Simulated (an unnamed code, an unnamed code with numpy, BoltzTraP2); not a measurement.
# Carriers in Ba2SO (invented, alpha-NaFeO2 type), part 2 of 2

Wanted: the gap, valleys, effective masses and constant-relaxation-time transport of Ba2SO (invented, alpha-NaFeO2 type).

unnamed code; DFT PBE, scalar-relativistic, plane waves, PAW.

So far, gap on the ground-state mesh (eV): step 2 (a first look on a coarse mesh) 1.72; step 3 (rough relaxation) 2.10; step 4 (relaxing the structure) 2.15; step 5 (tight relaxation) 2.16.

**8. Boltzmann transport at constant relaxation time**

Boltzmann transport with one relaxation time: doping only moves the chemical potential, and τ drops out of the Seebeck and Hall coefficients.

This step: DFT PBE, scalar-relativistic, plane waves, PAW (unnamed code with numpy post-processing).

This step gave:

```
hole density-of-states mass at 300 K     : 2.53 m_e, all valleys
electron density-of-states mass at 300 K : 1.19 m_e, all valleys; rough where light
gap used                                 : 2.118 eV
```

Rigid bands, constant relaxation time; rows that the mesh does not resolve are left out; y agrees with x. Transport, by row, the first 40 of 48 rows:

| T (K) | doping (cm^-3, + holes) | mu - E_VBM (eV) | S x (uV/K) | S z (uV/K) | sigma/tau x (1/(Ω m s)) | sigma/tau z (1/(Ω m s)) | kappa_e/tau x (W/(m K s)) | kappa_e/tau z (W/(m K s)) | S² sigma/tau x (W/(m K² s)) | S² sigma/tau z (W/(m K² s)) | R_H, B along z (cm³/C) | Lorenz number (1e-8 V²/K²) | conductivity mass (m_e) | minority/majority carriers | mean S with tau ~ 1/DOS (uV/K) |
| --- | --- | --- | --- | --- | --- | --- | --- | --- | --- | --- | --- | --- | --- | --- | --- |
| 300 | -1.00e21 | 2.41 | -36.3 | -36.9 | 5.41e19 | 4.99e19 | 3.85e14 | 3.57e14 | 7.11e10 | 6.80e10 | -0.00546 | 2.38 | 0.535 | 3.30e-42 | -21.8 |
| 300 | -3.00e20 | 2.248 | -77.5 | -77.8 | 1.70e19 | 1.56e19 | 1.14e14 | 1.04e14 | 1.02e11 | 9.44e10 | -0.0182 | 2.23 | 0.511 | 5.70e-39 | -52.4 |
| 300 | -1.00e20 | 2.173 | -139.8 | -140.6 | 5.78e18 | 5.28e18 | 3.55e13 | 3.24e13 | 1.13e11 | 1.04e11 | -0.0544 | 2.05 | 0.502 | 3.10e-37 | -104.7 |
| 300 | -3.00e19 | 2.124 | -228.7 | -229.7 | 1.75e18 | 1.60e18 | 1.01e13 | 9.22e12 | 9.18e10 | 8.41e10 | -0.181 | 1.92 | 0.497 | 7.00e-36 | -186.8 |
| 300 | -1.00e19 | 2.09 | -318.7 | -319.7 | 5.87e17 | 5.33e17 | 3.30e12 | 3.01e12 | 5.96e10 | 5.44e10 | -0.544 | 1.88 | 0.495 | 7.80e-35 | -274 |
| 300 | -3.00e18 | 2.057 | -420.8 | -421.8 | 1.76e17 | 1.60e17 | 9.82e11 | 8.95e11 | 3.12e10 | 2.85e10 | -1.81 | 1.86 | 0.495 | 9.30e-34 | -375 |
| 300 | -1.00e18 | 2.028 | -514.9 | -516 | 5.88e16 | 5.33e16 | 3.27e11 | 2.97e11 | 1.56e10 | 1.42e10 | -5.44 | 1.85 | 0.495 | 8.60e-33 | -468.8 |
| 300 | -1.00e17 | 1.968 | -713.1 | -714.2 | 5.88e15 | 5.33e15 | 3.26e10 | 2.97e10 | 2.99e9 | 2.72e9 | -54.4 | 1.85 | 0.495 | 8.70e-31 | -666.9 |
| 300 | 1.00e17 | 0.1788 | 844.5 | 846.8 | 2.79e15 | 1.86e15 | 1.99e10 | 1.45e10 | 1.99e9 | 1.34e9 | 54.9 | 2.43 | 1.13 | 8.70e-31 | 745.4 |
| 300 | 1.00e18 | 0.1193 | 646.2 | 648.5 | 2.79e16 | 1.86e16 | 1.99e11 | 1.45e11 | 1.17e10 | 7.84e9 | 5.49 | 2.43 | 1.14 | 8.70e-33 | 547.2 |
| 300 | 3.00e18 | 0.0907 | 551.9 | 554.2 | 8.37e16 | 5.59e16 | 5.97e11 | 4.34e11 | 2.55e10 | 1.72e10 | 1.83 | 2.43 | 1.14 | 9.60e-34 | 452.8 |
| 300 | 1.00e19 | 0.0591 | 449.2 | 451.7 | 2.78e17 | 1.86e17 | 1.99e12 | 1.45e12 | 5.62e10 | 3.79e10 | 0.546 | 2.43 | 1.14 | 8.50e-35 | 350 |
| 300 | 3.00e19 | 0.0294 | 357.5 | 360.6 | 8.30e17 | 5.53e17 | 5.95e12 | 4.32e12 | 1.06e11 | 7.20e10 | 0.18 | 2.44 | 1.15 | 8.90e-36 | 258 |
| 300 | 1.00e20 | -0.0059 | 263.6 | 268.2 | 2.72e18 | 1.81e18 | 1.96e13 | 1.42e13 | 1.89e11 | 1.30e11 | 0.0522 | 2.46 | 1.17 | 6.90e-37 | 162.8 |
| 300 | 3.00e20 | -0.044 | 192 | 198.7 | 7.78e18 | 5.21e18 | 5.52e13 | 4.05e13 | 2.87e11 | 2.06e11 | 0.016 | 2.42 | 1.22 | 5.20e-38 | 89.6 |
| 300 | 1.00e21 | -0.0969 | 128.9 | 139.5 | 2.38e19 | 1.63e19 | 1.53e14 | 1.18e14 | 3.96e11 | 3.18e11 | 0.00381 | 2.21 | 1.32 | 2.00e-39 | 46.7 |
| 600 | -1.00e21 | 2.403 | -70.6 | -72.1 | 5.35e19 | 4.96e19 | 7.16e14 | 6.70e14 | 2.67e11 | 2.58e11 | -0.00546 | 2.24 | 0.54 | 3.30e-21 | -44.5 |
| 600 | -3.00e20 | 2.232 | -137.3 | -138 | 1.68e19 | 1.54e19 | 2.05e14 | 1.89e14 | 3.16e11 | 2.93e11 | -0.0182 | 2.04 | 0.518 | 3.00e-19 | -100.9 |
| 600 | -1.00e20 | 2.14 | -217.3 | -218.1 | 5.68e18 | 5.20e18 | 6.53e13 | 6.02e13 | 2.68e11 | 2.47e11 | -0.0545 | 1.92 | 0.511 | 5.30e-18 | -174.9 |
| 600 | -3.00e19 | 2.065 | -315.3 | -316.2 | 1.71e18 | 1.57e18 | 1.92e13 | 1.76e13 | 1.70e11 | 1.57e11 | -0.182 | 1.87 | 0.508 | 7.60e-17 | -269.9 |
| 600 | -1.00e19 | 2.004 | -408.2 | -409.2 | 5.72e17 | 5.23e17 | 6.35e12 | 5.84e12 | 9.54e10 | 8.76e10 | -0.545 | 1.85 | 0.507 | 7.30e-16 | -361.8 |
| 600 | -3.00e18 | 1.94 | -511.4 | -512.3 | 1.72e17 | 1.57e17 | 1.90e12 | 1.75e12 | 4.49e10 | 4.12e10 | -1.82 | 1.85 | 0.507 | 8.30e-15 | -464.6 |
| 600 | -1.00e18 | 1.883 | -605.9 | -606.8 | 5.73e16 | 5.23e16 | 6.33e11 | 5.82e11 | 2.10e10 | 1.93e10 | -5.45 | 1.84 | 0.507 | 7.60e-14 | -559 |
| 600 | -1.00e17 | 1.764 | -804.2 | -805.2 | 5.73e15 | 5.24e15 | 6.32e10 | 5.81e10 | 3.70e9 | 3.39e9 | -54.5 | 1.84 | 0.507 | 7.60e-12 | -757.3 |
| 600 | 1.00e17 | 0.4401 | 984 | 1005 | 2.16e15 | 1.59e15 | 2.55e10 | 2.20e10 | 2.09e9 | 1.60e9 | 42.2 | 2.06 | 1.43 | 7.60e-12 | 871.1 |
| 600 | 1.00e18 | 0.3211 | 785.6 | 807.1 | 2.16e16 | 1.59e16 | 2.54e11 | 2.20e11 | 1.33e10 | 1.03e10 | 4.22 | 2.06 | 1.43 | 7.60e-14 | 672.7 |
| 600 | 3.00e18 | 0.2642 | 691 | 712.5 | 6.48e16 | 4.76e16 | 7.63e11 | 6.59e11 | 3.09e10 | 2.42e10 | 1.41 | 2.06 | 1.43 | 8.40e-15 | 578.1 |
| 600 | 1.00e19 | 0.2018 | 587.4 | 608.9 | 2.16e17 | 1.59e17 | 2.54e12 | 2.20e12 | 7.44e10 | 5.88e10 | 0.421 | 2.06 | 1.43 | 7.60e-16 | 474.7 |
| 600 | 3.00e19 | 0.1446 | 493.4 | 515 | 6.45e17 | 4.75e17 | 7.59e12 | 6.56e12 | 1.57e11 | 1.26e11 | 0.14 | 2.05 | 1.44 | 8.30e-17 | 380.9 |
| 600 | 1.00e20 | 0.0809 | 391.7 | 413.5 | 2.13e18 | 1.58e18 | 2.50e13 | 2.16e13 | 3.27e11 | 2.70e11 | 0.0413 | 2.04 | 1.45 | 7.30e-18 | 280.2 |
| 600 | 3.00e20 | 0.0203 | 302.3 | 324.7 | 6.27e18 | 4.68e18 | 7.28e13 | 6.30e13 | 5.73e11 | 4.93e11 | 0.0132 | 2.02 | 1.47 | 7.50e-19 | 193.7 |
| 600 | 1.00e21 | -0.0533 | 212.1 | 235.6 | 1.96e19 | 1.51e19 | 2.24e14 | 1.95e14 | 8.84e11 | 8.40e11 | 0.0035 | 1.97 | 1.55 | 5.40e-20 | 113.9 |
| 900 | -1.00e21 | 2.39 | -101 | -103.5 | 5.27e19 | 4.91e19 | 9.93e14 | 9.48e14 | 5.37e11 | 5.26e11 | -0.00547 | 2.11 | 0.547 | 5.50e-14 | -67.1 |
| 900 | -3.00e20 | 2.204 | -180.5 | -182.1 | 1.65e19 | 1.52e19 | 2.86e14 | 2.70e14 | 5.37e11 | 5.04e11 | -0.0182 | 1.94 | 0.527 | 2.00e-12 | -138.9 |
| 900 | -1.00e20 | 2.089 | -266.7 | -268.2 | 5.56e18 | 5.12e18 | 9.31e13 | 8.73e13 | 3.95e11 | 3.68e11 | -0.0546 | 1.87 | 0.521 | 2.60e-11 | -221.3 |
| 900 | -3.00e19 | 1.986 | -367.3 | -368.7 | 1.68e18 | 1.54e18 | 2.76e13 | 2.58e13 | 2.26e11 | 2.09e11 | -0.182 | 1.84 | 0.519 | 3.40e-10 | -320.2 |
| 900 | -1.00e19 | 1.897 | -461 | -462.5 | 5.59e17 | 5.14e17 | 9.17e12 | 8.58e12 | 1.19e11 | 1.10e11 | -0.546 | 1.83 | 0.518 | 3.20e-9 | -413.5 |
| 900 | -3.00e18 | 1.803 | -564.5 | -565.9 | 1.68e17 | 1.54e17 | 2.75e12 | 2.57e12 | 5.35e10 | 4.94e10 | -1.82 | 1.83 | 0.518 | 3.50e-8 | -516.7 |
| 900 | -1.00e18 | 1.717 | -659 | -660.4 | 5.60e16 | 5.14e16 | 9.16e11 | 8.57e11 | 2.43e10 | 2.24e10 | -5.46 | 1.83 | 0.518 | 3.20e-7 | -611.2 |
| 900 | -1.00e17 | 1.539 | -857.4 | -858.8 | 5.60e15 | 5.14e15 | 9.19e10 | 8.60e10 | 4.11e9 | 3.79e9 | -54.6 | 1.84 | 0.518 | 3.20e-5 | -809.6 |

Mean of the diagonal. Seebeck coefficient against p-type doping:

| p-type doping (cm^-3) | 300 K (μV/K) | 600 K (μV/K) | 900 K (μV/K) |
| --- | --- | --- | --- |
| 1.0e17 | 845 | 991 | 1061 |
| 1.0e18 | 647 | 793 | 863 |
| 3.0e18 | 553 | 698 | 768 |
| 1.0e19 | 450 | 595 | 665 |
| 3.0e19 | 358 | 501 | 570 |
| 1.0e20 | 265 | 399 | 467 |
| 3.0e20 | 194 | 310 | 374 |
| 1.0e21 | 132 | 220 | 276 |

The density of states has structure finer than the step of the table below, so its rows give means over 0.2 eV, whole bins alone (the curve runs from -1.5 to 3.6 eV). Peaks (eV: height): -1.42: 6.53, -1.04: 11.8, -0.32: 16.9.

The density of states by energy, zero at the valence-band maximum; means over each step:

| energy (eV) | density of states (states/eV/cell) |
| --- | --- |
| -1.4 | 5.12 |
| -1.2 | 6.60 |
| -1.0 | 9.85 |
| -0.8 | 5.97 |
| -0.6 | 8.94 |
| -0.4 | 12.8 |
| -0.2 | 6.20 |
| 0.0 | 0.393 |
| 0.2 | 0 |
| 0.4 | 0 |
| 0.6 | 0 |
| 0.8 | 0 |
| 1.0 | 0 |
| 1.2 | 0 |
| 1.4 | 0 |
| 1.6 | 0 |
| 1.8 | 0 |
| 2.0 | 0 |
| 2.2 | 0.255 |
| 2.4 | 0.558 |
| 2.6 | 0.795 |
| 2.8 | 1.03 |
| 3.0 | 1.39 |
| 3.2 | 1.69 |
| 3.4 | 1.68 |

Settings: bands on 18×18×18 points, 3244 star functions (5 a point), sums on 120×120×120; no shift of the gap.

The thermal density-of-states mass of electrons, 1.2 mₑ, agrees with 1.2 mₑ from the curvature and the valley count.

**9. BoltzTraP2**

BoltzTraP2 reads the same dense bands, as an independent check.

This step: DFT PBE, scalar-relativistic, plane waves, PAW; rigid bands, constant relaxation time (BoltzTraP2 26.3.1).

On the command line:

```
> btp2 -vv -n 2 interpolate -m 5 -e -0.11 -E 0.11 boltztrap.boltztrap
> btp2 -vv -n 2 integrate interpolation.bt2 300:1000:300
```

Elapsed: 4 s, on 2 threads of AMD EPYC 9R45, shared host; peak memory 0.98 GiB.

Resolved: 1.6 or more steps of the interpolation mesh to the thermal or Fermi wavevector, and some 400 points in the thermal shell; interpolated between the rows of .condtens and .halltens to the stated doping; y agrees with x. Transport, by row:

| T (K) | doping (cm^-3, + holes) | mu - E_VBM (eV) | S x (uV/K) | S z (uV/K) | sigma/tau x (1/(Ω m s)) | sigma/tau z (1/(Ω m s)) | kappa_e/tau x (W/(m K s)) | kappa_e/tau z (W/(m K s)) | R_H xyz, B along z (cm³/C) | resolved by the mesh |
| --- | --- | --- | --- | --- | --- | --- | --- | --- | --- | --- |
| 300 | -1.00e21 | 2.41 | -37.2 | -37.4 | 5.41e19 | 5.00e19 | 3.81e14 | 3.56e14 | -0.00545 | yes |
| 300 | -3.00e20 | 2.248 | -78.2 | -78.3 | 1.71e19 | 1.56e19 | 1.13e14 | 1.04e14 | -0.0181 | yes |
| 300 | -1.00e20 | 2.173 | -139.8 | -140 | 5.77e18 | 5.25e18 | 3.56e13 | 3.27e13 | -0.0546 | yes |
| 300 | -3.00e19 | 2.124 | -228 | -227.7 | 1.75e18 | 1.60e18 | 1.02e13 | 9.33e12 | -0.182 | yes |
| 300 | -1.00e19 | 2.09 | -317.5 | -317.1 | 5.88e17 | 5.36e17 | 3.33e12 | 3.05e12 | -0.544 | yes |
| 300 | -1.00e18 | 2.028 | -513.5 | -513 | 5.90e16 | 5.38e16 | 3.29e11 | 3.02e11 | -5.43 | yes |
| 300 | 1.00e18 | 0.1198 | 646 | 646 | 2.75e16 | 1.86e16 | 1.97e11 | 1.46e11 | 5.51 | yes |
| 300 | 1.00e19 | 0.0596 | 449.1 | 449.6 | 2.74e17 | 1.85e17 | 1.98e12 | 1.47e12 | 0.548 | yes |
| 300 | 3.00e19 | 0.0299 | 357.5 | 359 | 8.19e17 | 5.50e17 | 5.92e12 | 4.38e12 | 0.181 | yes |
| 300 | 1.00e20 | -0.0056 | 263.9 | 267.7 | 2.68e18 | 1.79e18 | 1.95e13 | 1.43e13 | 0.0526 | yes |
| 300 | 3.00e20 | -0.0439 | 192.4 | 199.3 | 7.72e18 | 5.17e18 | 5.50e13 | 4.04e13 | 0.0161 | yes |
| 300 | 1.00e21 | -0.097 | 129.4 | 139.9 | 2.37e19 | 1.63e19 | 1.53e14 | 1.18e14 | 0.00384 | yes |
| 600 | -1.00e21 | 2.403 | -70.7 | -72.2 | 5.34e19 | 4.96e19 | 7.16e14 | 6.70e14 | -0.00547 | yes |
| 600 | -3.00e20 | 2.232 | -137 | -138.1 | 1.68e19 | 1.54e19 | 2.04e14 | 1.89e14 | -0.0182 | yes |
| 600 | -1.00e20 | 2.14 | -217.2 | -218 | 5.68e18 | 5.19e18 | 6.53e13 | 6.04e13 | -0.0546 | yes |
| 600 | -3.00e19 | 2.064 | -315 | -315.7 | 1.71e18 | 1.56e18 | 1.92e13 | 1.77e13 | -0.182 | yes |
| 600 | -1.00e19 | 2.004 | -407.9 | -408.5 | 5.72e17 | 5.23e17 | 6.36e12 | 5.87e12 | -0.546 | yes |
| 600 | -1.00e18 | 1.883 | -605.5 | -606 | 5.73e16 | 5.23e16 | 6.33e11 | 5.84e11 | -5.46 | yes |
| 600 | 1.00e18 | 0.3212 | 785.8 | 806.8 | 2.15e16 | 1.58e16 | 2.53e11 | 2.20e11 | 4.24 | yes |
| 600 | 1.00e19 | 0.202 | 587.7 | 608.9 | 2.15e17 | 1.58e17 | 2.54e12 | 2.20e12 | 0.423 | yes |
| 600 | 3.00e19 | 0.1447 | 493.7 | 514.9 | 6.43e17 | 4.74e17 | 7.59e12 | 6.58e12 | 0.14 | yes |
| 600 | 1.00e20 | 0.081 | 392 | 413.5 | 2.13e18 | 1.57e18 | 2.50e13 | 2.17e13 | 0.0414 | yes |
| 600 | 3.00e20 | 0.0204 | 302.7 | 324.8 | 6.25e18 | 4.67e18 | 7.27e13 | 6.31e13 | 0.0132 | yes |
| 600 | 1.00e21 | -0.0533 | 212.5 | 235.7 | 1.96e19 | 1.51e19 | 2.24e14 | 1.95e14 | 0.0035 | yes |
| 900 | -1.00e21 | 2.389 | -101 | -103.5 | 5.26e19 | 4.91e19 | 9.94e14 | 9.48e14 | -0.00548 | yes |
| 900 | -3.00e20 | 2.204 | -180.4 | -182.2 | 1.65e19 | 1.52e19 | 2.86e14 | 2.69e14 | -0.0182 | yes |
| 900 | -1.00e20 | 2.089 | -266.5 | -268.2 | 5.56e18 | 5.11e18 | 9.31e13 | 8.73e13 | -0.0547 | yes |
| 900 | -3.00e19 | 1.985 | -367.1 | -368.6 | 1.68e18 | 1.54e18 | 2.76e13 | 2.59e13 | -0.182 | yes |
| 900 | -1.00e19 | 1.897 | -460.8 | -462.3 | 5.59e17 | 5.13e17 | 9.17e12 | 8.60e12 | -0.546 | yes |
| 900 | -1.00e18 | 1.717 | -658.7 | -660.2 | 5.60e16 | 5.13e16 | 9.14e11 | 8.55e11 | -5.47 | yes |
| 900 | 1.00e18 | 0.5577 | 855.7 | 878 | 1.70e16 | 1.40e16 | 2.45e11 | 2.12e11 | 3.74 | yes |
| 900 | 1.00e19 | 0.379 | 657.4 | 679.7 | 1.70e17 | 1.40e17 | 2.46e12 | 2.13e12 | 0.374 | yes |
| 900 | 3.00e19 | 0.2936 | 562.9 | 585.2 | 5.09e17 | 4.18e17 | 7.36e12 | 6.38e12 | 0.124 | yes |
| 900 | 1.00e20 | 0.1994 | 459.9 | 482.1 | 1.69e18 | 1.39e18 | 2.44e13 | 2.11e13 | 0.037 | yes |
| 900 | 3.00e20 | 0.1121 | 367.1 | 389.2 | 5.01e18 | 4.15e18 | 7.21e13 | 6.24e13 | 0.0121 | yes |
| 900 | 1.00e21 | 0.0117 | 269.1 | 290.5 | 1.61e19 | 1.36e19 | 2.30e14 | 1.99e14 | 0.00341 | yes |

Where its mesh resolves the carriers it lies within 2 µV/K of the own sums, in the mean over directions.

**10. Summary of results**

| Property | Result |
| --- | --- |
| gap | 2.118 eV, indirect |
| valence-band maximum | Γ |
| conduction-band minimum | F |
| electron masses (mₑ) | 0.345, 0.39, 1.36 |
| electron valleys | 3 |
| hole masses along [100], from the top branch down (mₑ) | 1.58, 0.361 |
| hole masses along [001], from the top branch down (mₑ) | 1.16, 1.16 |
| Seebeck coefficient at 300 K, n-type 1e19 cm⁻³ (x, y, z) | -319, -319, -320 µV/K |
| Seebeck coefficient at 300 K, p-type 1e19 cm⁻³ (x, y, z) | 449, 449, 452 µV/K |

Ba2SO (invented, alpha-NaFeO2 type) has an indirect gap of 2.12 eV at this level, from Γ to F, with conductivity masses of 0.48 mₑ (from the curvature) for electrons and 1.1 mₑ (thermal average) for holes. The conduction valley is strongly anisotropic: its heaviest mass is 3.9 times its lightest. The valence top is 2-fold degenerate, so holes have several branches whose masses depend on direction. At 1e20 cm⁻³ and 300 K the power factor over τ is larger for holes, by a factor of 1.5; equal relaxation times are assumed, which favours heavy bands. BoltzTraP2 and the finer own interpolation differ by 0 µV/K in the median over 36 shared points, 2 at most. Between 1e17 and 1e18 cm⁻³ the Seebeck coefficient of holes falls by 198 µV/K, the (k/e) ln 10 = 198 µV/K a decade of a non-degenerate gas. At 300 K and 1e18 cm⁻³ the holes give a Lorenz number of 2.43e-8 V²/K², against 1.86e-8 for one parabolic band: non-parabolic or further bands raise it, and so does an edge that the interpolation resolves poorly, so the value is rough. Semilocal functionals usually give gaps that are too small, and light masses that are too light along with them. Spin–orbit coupling is left out, which can shift and split bands of the heavier elements. The structure was built on a prototype and is not known to exist; its stability against other structures was not tested. Heavy hole masses rest on level differences of a few meV, which the changing plane-wave count disturbs at this cutoff; they can be off by a quarter.

[Launcher and loader lines and one remark on files are left out of these logs.]

[Logs are printed without paths, hosts, clocks, repeated set-up lines and the standing remarks that a program may print on its own settings, such as how far it seeks lower states.]

[Hosts, paths, dates, database ids (printed as entryN), source tags and the programs' standing remarks are cut or masked in the printed files.]
